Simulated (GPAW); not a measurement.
## STM contrast on a 8-layer slab of Fe(100)

Wanted: filled- and empty-state images of a 8-layer slab of Fe(100), with its work function.

Main program and level: GPAW 26.7.0; GPAW, PAW setups; slab in vacuum, relaxation, in the first sound run; inputs show where later runs differ.

### Step 1. The structure

The cell holds 8 atoms: 8 Fe. Cell: a = 2.870 Å, b = 2.870 Å, c = 24.045 Å, α = 90.0°, β = 90.0°, γ = 90.0°. Vacuum lies along c.

### Step 2. Relaxation

Forces are removed first; all later runs use this geometry. The lowest 4 atoms are held at bulk positions and keep their forces.

File run.py:

```python
import json
import numpy as np
from ase import Atoms
from ase.constraints import FixAtoms
from ase.optimize import BFGS
from gpaw import GPAW, PW

slab = Atoms(
    ['Fe', 'Fe', 'Fe', 'Fe', 'Fe', 'Fe', 'Fe', 'Fe'],
    positions=[
        [1.43500, 1.43500, 7.00000],
        [0.00000, 0.00000, 8.43500],
        [1.43500, 1.43500, 9.87000],
        [0.00000, 0.00000, 11.30500],
        [1.43500, 1.43500, 12.74000],
        [0.00000, 0.00000, 14.17500],
        [1.43500, 1.43500, 15.61000],
        [0.00000, 0.00000, 17.04500]],
    cell=[[2.87, 0.0, 0.0], [0.0, 2.87, 0.0], [0.0, 0.0, 24.045]],
    pbc=[True, True, False],
    magmoms=[2.5, 2.5, 2.5, 2.5, 2.5, 2.5, 2.5, 2.5])

slab.calc = GPAW(mode=PW(400), xc='PBE', kpts={'size': (11, 11, 1), 'gamma': True},
                 occupations={'name': 'fermi-dirac', 'width': 0.1}, nbands='160%',
                 convergence={'density': 1e-05}, maxiter=200,
                 poissonsolver={'dipolelayer': 'xy'},
                 symmetry={'tolerance': 1e-3, 'extra_ids': [1, 1, 1, 1, 0, 0, 0, 0]}, txt='slab.txt')
result = {}
slab.set_constraint(FixAtoms([0, 1, 2, 3]))
path = []
opt = BFGS(slab, maxstep=0.2)
opt.attach(lambda: path.append((slab.get_potential_energy(), slab.positions.tolist(), slab.get_forces().tolist())))
result['relaxed'] = bool(opt.run(fmax=0.03, steps=40))
result['path'] = path
energy = slab.get_potential_energy()
fermi = slab.calc.get_fermi_level()
v = slab.calc.get_electrostatic_potential().mean((0, 1)) - fermi
n = slab.calc.get_pseudo_density().mean((0, 1))
L = slab.cell[2, 2]
z = np.arange(len(v)) * L / len(v)
low, high = slab.positions[:, 2].min(), slab.positions[:, 2].max()
below, above = np.interp([low - 4.8, high + 4.8], z, v)
slopes = [np.interp(x, z, np.gradient(v, z)) for x in (low - 4.8, high + 4.8)]
eps = np.array([[slab.calc.get_eigenvalues(k, s) for k in range(len(slab.calc.get_ibz_k_points()))]
                for s in range(slab.calc.get_number_of_spins())]) - fermi
top, bottom = eps[eps < 0].max(), eps[eps > 0].min()
dipole = slab.get_dipole_moment()[2]
print(f'energy {energy:.4f} eV, Fermi level {fermi:.4f} eV, dipole {dipole:.5f} e A')
print(f'potential 4.8 A off the faces, from the Fermi level: lower {below:.4f} eV, upper {above:.4f} eV')
print(f'slope of the potential there: lower {slopes[0]:.5f}, upper {slopes[1]:.5f} eV/A')
print(f'nearest levels on the mesh: {top:.4f} and {bottom:.4f} eV')
print('magnetic moment', round(slab.get_magnetic_moment(), 3))
result.update(energy=energy, fermi=fermi, dipole=dipole, below=below, above=above, slopes=slopes, edges=[top, bottom],
              z=z.tolist(), v=v.tolist(), n=n.tolist(), positions=slab.positions.tolist(),
              forces=slab.get_forces(apply_constraint=False).tolist(), moments=slab.get_magnetic_moments().tolist())
json.dump(result, open('result.json', 'w'))
```

Command:

```console
$ OMP_NUM_THREADS=1 OPENBLAS_NUM_THREADS=1 python run.py
```

Output:

```text
Step          Energy          fmax
BFGS:    0      -68.810716        0.316696
BFGS:    1      -68.813621        0.277019
BFGS:    2      -68.820322        0.087120
BFGS:    3      -68.820517        0.080647
BFGS:    4      -68.822149        0.119955
BFGS:    5      -68.822423        0.125746
BFGS:    6      -68.823998        0.108363
BFGS:    7      -68.824626        0.061768
BFGS:    8      -68.824897        0.079837
BFGS:    9      -68.825095        0.079155
BFGS:   10      -68.825310        0.058733
BFGS:   11      -68.825458        0.023644
energy -68.6788 eV, Fermi level 2.7233 eV, dipole -0.00114 e A
potential 4.8 A off the faces, from the Fermi level: lower 3.8828 eV, upper 3.8861 eV
slope of the potential there: lower -0.00098, upper 0.00090 eV/A
nearest levels on the mesh: -0.0041 and 0.0054 eV
magnetic moment 20.159
```

Run time: 1.6 h. Hardware: 1 thread of Arm Neoverse V2, shared host; peak memory 0.38 GiB.

Relaxation path:

```
step  energy less that of the first step (eV)  largest force (eV/Å)
   1                                   0.0000                0.3167
   2                                  -0.0031                0.2770
   3                                  -0.0108                0.0871
   4                                  -0.0110                0.0806
   5                                  -0.0122                0.1200
   6                                  -0.0124                0.1257
   7                                  -0.0133                0.1084
   8                                  -0.0136                0.0618
   9                                  -0.0138                0.0798
  10                                  -0.0140                0.0792
  11                                  -0.0143                0.0587
  12                                  -0.0145                0.0236
```

The atoms that moved most (Å):

```
atom     dx     dy      dz  length
 Fe8  0.000  0.000  -0.097   0.097
 Fe6  0.000  0.000  -0.048   0.048
 Fe7  0.000  0.000  -0.034   0.034
 Fe5  0.000  0.000  -0.028   0.028
```

Final coordinates:

```cif
data_structure
_symmetry_space_group_name_H-M 'P 1'
_symmetry_Int_Tables_number 1
_cell_length_a 2.8700
_cell_length_b 2.8700
_cell_length_c 24.0450
_cell_angle_alpha 90.000
_cell_angle_beta 90.000
_cell_angle_gamma 90.000
_cell_volume 198.06
loop_
_atom_site_label
_atom_site_type_symbol
_atom_site_fract_x
_atom_site_fract_y
_atom_site_fract_z
_atom_site_occupancy
Fe1 Fe 0.50000 0.50000 0.29112 1
Fe2 Fe 0.00000 0.00000 0.35080 1
Fe3 Fe 0.50000 0.50000 0.41048 1
Fe4 Fe 0.00000 0.00000 0.47016 1
Fe5 Fe 0.50000 0.50000 0.52868 1
Fe6 Fe 0.00000 0.00000 0.58750 1
Fe7 Fe 0.50000 0.50000 0.64778 1
Fe8 Fe 0.00000 0.00000 0.70486 1
```

Numbers from this step:

| Quantity | Value |
| --- | --- |
| dipole along the normal | -0.001137 e·Å |
| levels nearest the Fermi level on the mesh | -0.004086, 0.005369 eV from the Fermi level |
| upper work function | 3.886 eV |
| lower work function | 3.883 eV |
| site moments | 2.942, 2.402, 2.416, 2.299, 2.265, 2.415, 2.351, 2.915 μB |
| sum of the site moments | 20.00 μB |

The electrostatic potential energy of an electron (without an applied field's), less the Fermi level, planar mean oscillates, so the rows of the table below give means over windows of 1.4 Å about each position, cut where the curve ends. Its maxima inside the range that stand out by 2 % of the span (Å: eV): 7.7: -5.42, 9.1: -5.32, 10.6: -5.29, 12.0: -5.58, 13.4: -5.52, 14.8: -5.16, 16.2: -6.38. Its minima: 7.0: -14.6, 8.5: -14.4, 9.9: -14.4, 11.3: -14.4, 12.7: -14.3, 14.2: -14.4, 15.6: -14.6, 17.0: -14.6.

The electrostatic potential energy of an electron (without an applied field's), less the Fermi level, planar mean by z; means over each step:

```
z (Å)  electrostatic potential energy of an electron (without an applied field's), less the Fermi level, planar mean (eV)
 0.70                                                                                                                3.88
 2.10                                                                                                                3.88
 3.50                                                                                                                3.87
 4.90                                                                                                                3.54
 6.30                                                                                                               -3.95
 7.70                                                                                                               -9.67
 9.10                                                                                                               -9.55
10.50                                                                                                               -9.50
11.90                                                                                                               -9.79
13.30                                                                                                               -9.75
14.70                                                                                                               -9.43
16.10                                                                                                               -10.4
17.50                                                                                                               -5.70
18.90                                                                                                                3.41
20.30                                                                                                                3.87
21.70                                                                                                                3.89
23.10                                                                                                                3.89
```

Table of pseudo valence density, planar mean by z:

z (Å), pseudo valence density, planar mean (e/Å³) and a bar:
```
     0.00       0.00 
     0.64       0.00 
     1.29       0.00 
     1.93       0.00 
     2.58       0.00 
     3.22       0.00 
     3.86       0.00 
     4.51       0.00 
     5.15       0.01 
     5.80       0.05 ##
     6.44       0.30 #########
     7.08       0.99 #############################
     7.73       0.43 ############
     8.37       1.02 ##############################
     9.02       0.45 #############
     9.66       0.84 ########################
    10.30       0.53 ###############
    10.95       0.62 ##################
    11.59       0.72 #####################
    12.24       0.51 ###############
    12.88       0.91 ##########################
    13.53       0.45 #############
    14.17       1.04 ##############################
    14.81       0.42 ############
    15.46       0.97 ############################
    16.10       0.50 ##############
    16.75       0.85 #########################
    17.39       0.41 ############
    18.03       0.07 ##
    18.68       0.02 
    19.32       0.00 
    19.97       0.00 
    20.61       0.00 
    21.25       0.00 
    21.90       0.00 
    22.54       0.00 
    23.19       0.00 
    23.83       0.00
```

Site moment by atom:

```
atom  site moment (μB)
 Fe1              2.94
 Fe2              2.40
 Fe3              2.42
 Fe4              2.30
 Fe5              2.26
 Fe6              2.41
 Fe7              2.35
 Fe8              2.91
```

The relaxation lowered the energy of the cell by 0.0145 eV (energies extrapolated to zero smearing; the optimiser's log prints free energies). The largest force left on a free atom is 0.024 eV/Å.

### Step 3. The slab's potential

With the geometry fixed, the planar mean of the potential gives the vacuum level on each side.

This step: GPAW, PAW setups; slab in vacuum (GPAW 26.7.0).

run.py, as its differences from that of step 2:

```diff
@@ -3,4 +3,3 @@
 from ase import Atoms
-from ase.constraints import FixAtoms
-from ase.optimize import BFGS
+from ase.dft.stm import STM
 from gpaw import GPAW, PW
@@ -14,6 +13,6 @@
         [0.00000, 0.00000, 11.30500],
-        [1.43500, 1.43500, 12.74000],
-        [0.00000, 0.00000, 14.17500],
-        [1.43500, 1.43500, 15.61000],
-        [0.00000, 0.00000, 17.04500]],
+        [1.43500, 1.43500, 12.71216],
+        [-0.00000, -0.00000, 14.12651],
+        [1.43500, 1.43500, 15.57585],
+        [-0.00000, 0.00000, 16.94845]],
     cell=[[2.87, 0.0, 0.0], [0.0, 2.87, 0.0], [0.0, 0.0, 24.045]],
@@ -26,10 +25,4 @@
                  poissonsolver={'dipolelayer': 'xy'},
-                 symmetry={'tolerance': 1e-3, 'extra_ids': [1, 1, 1, 1, 0, 0, 0, 0]}, txt='slab.txt')
+                 symmetry={'tolerance': 1e-3}, txt='slab.txt')
 result = {}
-slab.set_constraint(FixAtoms([0, 1, 2, 3]))
-path = []
-opt = BFGS(slab, maxstep=0.2)
-opt.attach(lambda: path.append((slab.get_potential_energy(), slab.positions.tolist(), slab.get_forces().tolist())))
-result['relaxed'] = bool(opt.run(fmax=0.03, steps=40))
-result['path'] = path
 energy = slab.get_potential_energy()
@@ -55,2 +48,16 @@
               forces=slab.get_forces(apply_constraint=False).tolist(), moments=slab.get_magnetic_moments().tolist())
+
+# Images need the states of the whole zone, up to time reversal
+slab.calc = slab.calc.fixed_density(symmetry={'point_group': False}, txt='states.txt', nbands='280%',
+                                    convergence={'bands': 'CBM+2.3'})
+stm = STM(slab)
+result['stm'] = []
+for bias in [-1.5, 2.0]:
+    height = high + 3.5
+    current = stm.get_averaged_current(bias, height)
+    x, y, h = stm.scan(bias, current)
+    i, f = divmod(height / L * stm.ldos.shape[2], 1)
+    I = abs((1 - f) * stm.ldos[:, :, int(i)] + f * stm.ldos[:, :, int(i) + 1])
+    print(f'bias {bias} V: mean current at 3.5 A {current:.4e}, corrugation {np.ptp(h):.4f} A')
+    result['stm'].append(dict(bias=bias, current=current, h=(h - high).tolist(), I=I.tolist()))
 json.dump(result, open('result.json', 'w'))
```

Output:

```text
energy -68.6788 eV, Fermi level 2.7233 eV, dipole -0.00111 e A
potential 4.8 A off the faces, from the Fermi level: lower 3.8827 eV, upper 3.8862 eV
slope of the potential there: lower -0.00098, upper 0.00090 eV/A
nearest levels on the mesh: -0.0041 and 0.0054 eV
magnetic moment 20.159
bias -1.5 V: mean current at 3.5 A 1.3323e-04, corrugation 0.0330 A
bias 2.0 V: mean current at 3.5 A 1.0236e-03, corrugation 0.0847 A
```

It took 26 min on 1 thread; peak memory 1.3 GiB.

This step gave:

```
dipole along the normal                    : -0.001115 e·Å
levels nearest the Fermi level on the mesh : -0.004083, 0.005375 eV from the Fermi level
corrugation -1.5                           : 0.03296 Å
corrugation 2                              : 0.08469 Å
```

The electrostatic potential energy of an electron (without an applied field's), less the Fermi level, planar mean oscillates, so the rows of the table below give means over windows of 1.4 Å about each position, cut where the curve ends. Its maxima inside the range that stand out by 2 % of the span (Å: eV): 7.7: -5.42, 9.1: -5.32, 10.6: -5.29, 12.0: -5.58, 13.4: -5.52, 14.8: -5.16, 16.2: -6.38. Its minima: 7.0: -14.6, 8.5: -14.4, 9.9: -14.4, 11.3: -14.4, 12.7: -14.3, 14.2: -14.4, 15.6: -14.6, 17.0: -14.6.

Table of electrostatic potential energy of an electron (without an applied field's), less the Fermi level, planar mean by z; means over each step:

(Unchanged from step 2.)

The pseudo valence density, planar mean oscillates, so the rows of the table below give means over windows of 1 Å about each position, cut where the curve ends. Its maxima inside the range that stand out by 2 % of the span (Å: e/Å³): 7.1: 0.992, 8.4: 1.02, 9.9: 1.05, 11.4: 1.02, 12.7: 1.04, 14.2: 1.04, 15.7: 1.00, 17.0: 1.03. Its minima: 7.7: 0.430, 9.2: 0.433, 10.5: 0.432, 12.0: 0.443, 13.5: 0.450, 14.8: 0.421, 16.3: 0.464.

Pseudo valence density, planar mean against z; means over each step:

z (Å), pseudo valence density, planar mean (e/Å³) and a bar:
```
        3       0.00 
        4       0.00 
        5       0.01 
        6       0.13 #####
        7       0.73 #############################
        8       0.65 ##########################
        9       0.60 ########################
       10       0.76 ##############################
       11       0.70 ############################
       12       0.60 ########################
       13       0.72 ############################
       14       0.76 ##############################
       15       0.59 #######################
       16       0.68 ###########################
       17       0.72 #############################
       18       0.11 #####
       19       0.01 
       20       0.00 
       21       0.00
```

Tip height over the top atom over a1 and a2. Sample bias -1.5 V, constant current at the mean current 3.5 Å over the top atom.

Values in Å, 14 rows by 14 columns:
```
3.501 3.498 3.495 3.498 3.502 3.500 3.492 3.487 3.492 3.500 3.502 3.498 3.495 3.498
3.498 3.495 3.493 3.496 3.500 3.500 3.496 3.494 3.496 3.500 3.500 3.496 3.493 3.495
3.500 3.498 3.496 3.496 3.499 3.501 3.501 3.500 3.501 3.501 3.499 3.496 3.496 3.498
3.504 3.502 3.500 3.499 3.501 3.504 3.504 3.503 3.504 3.504 3.501 3.499 3.500 3.502
3.500 3.500 3.500 3.501 3.504 3.506 3.508 3.508 3.508 3.506 3.504 3.501 3.500 3.500
3.490 3.492 3.496 3.501 3.504 3.508 3.512 3.514 3.512 3.508 3.504 3.501 3.496 3.492
3.483 3.487 3.494 3.500 3.503 3.508 3.514 3.516 3.514 3.508 3.503 3.500 3.494 3.487
3.490 3.492 3.496 3.501 3.504 3.508 3.512 3.514 3.512 3.508 3.504 3.501 3.496 3.492
3.500 3.500 3.500 3.501 3.504 3.506 3.508 3.508 3.508 3.506 3.504 3.501 3.500 3.500
3.504 3.502 3.500 3.499 3.501 3.504 3.504 3.503 3.504 3.504 3.501 3.499 3.500 3.502
3.500 3.498 3.496 3.496 3.499 3.501 3.501 3.500 3.501 3.501 3.499 3.496 3.496 3.498
3.498 3.495 3.493 3.496 3.500 3.500 3.496 3.494 3.496 3.500 3.500 3.496 3.493 3.495
3.501 3.498 3.495 3.498 3.502 3.500 3.492 3.487 3.492 3.500 3.502 3.498 3.495 3.498
3.503 3.501 3.498 3.500 3.504 3.500 3.490 3.483 3.490 3.500 3.504 3.500 3.498 3.501
```
Columns: a1 from 0 to 0.929; rows upwards: a2 from 0 to 0.929.

(Part 1 of 2 ends here.)

[Logs are printed without paths, hosts, clocks, repeated set-up lines and the standing remarks that a program may print on its own settings, such as how far it seeks lower states.]

[Hosts, paths, dates, database ids (printed as entryN), source tags and the programs' standing remarks are cut or masked in the printed files.]
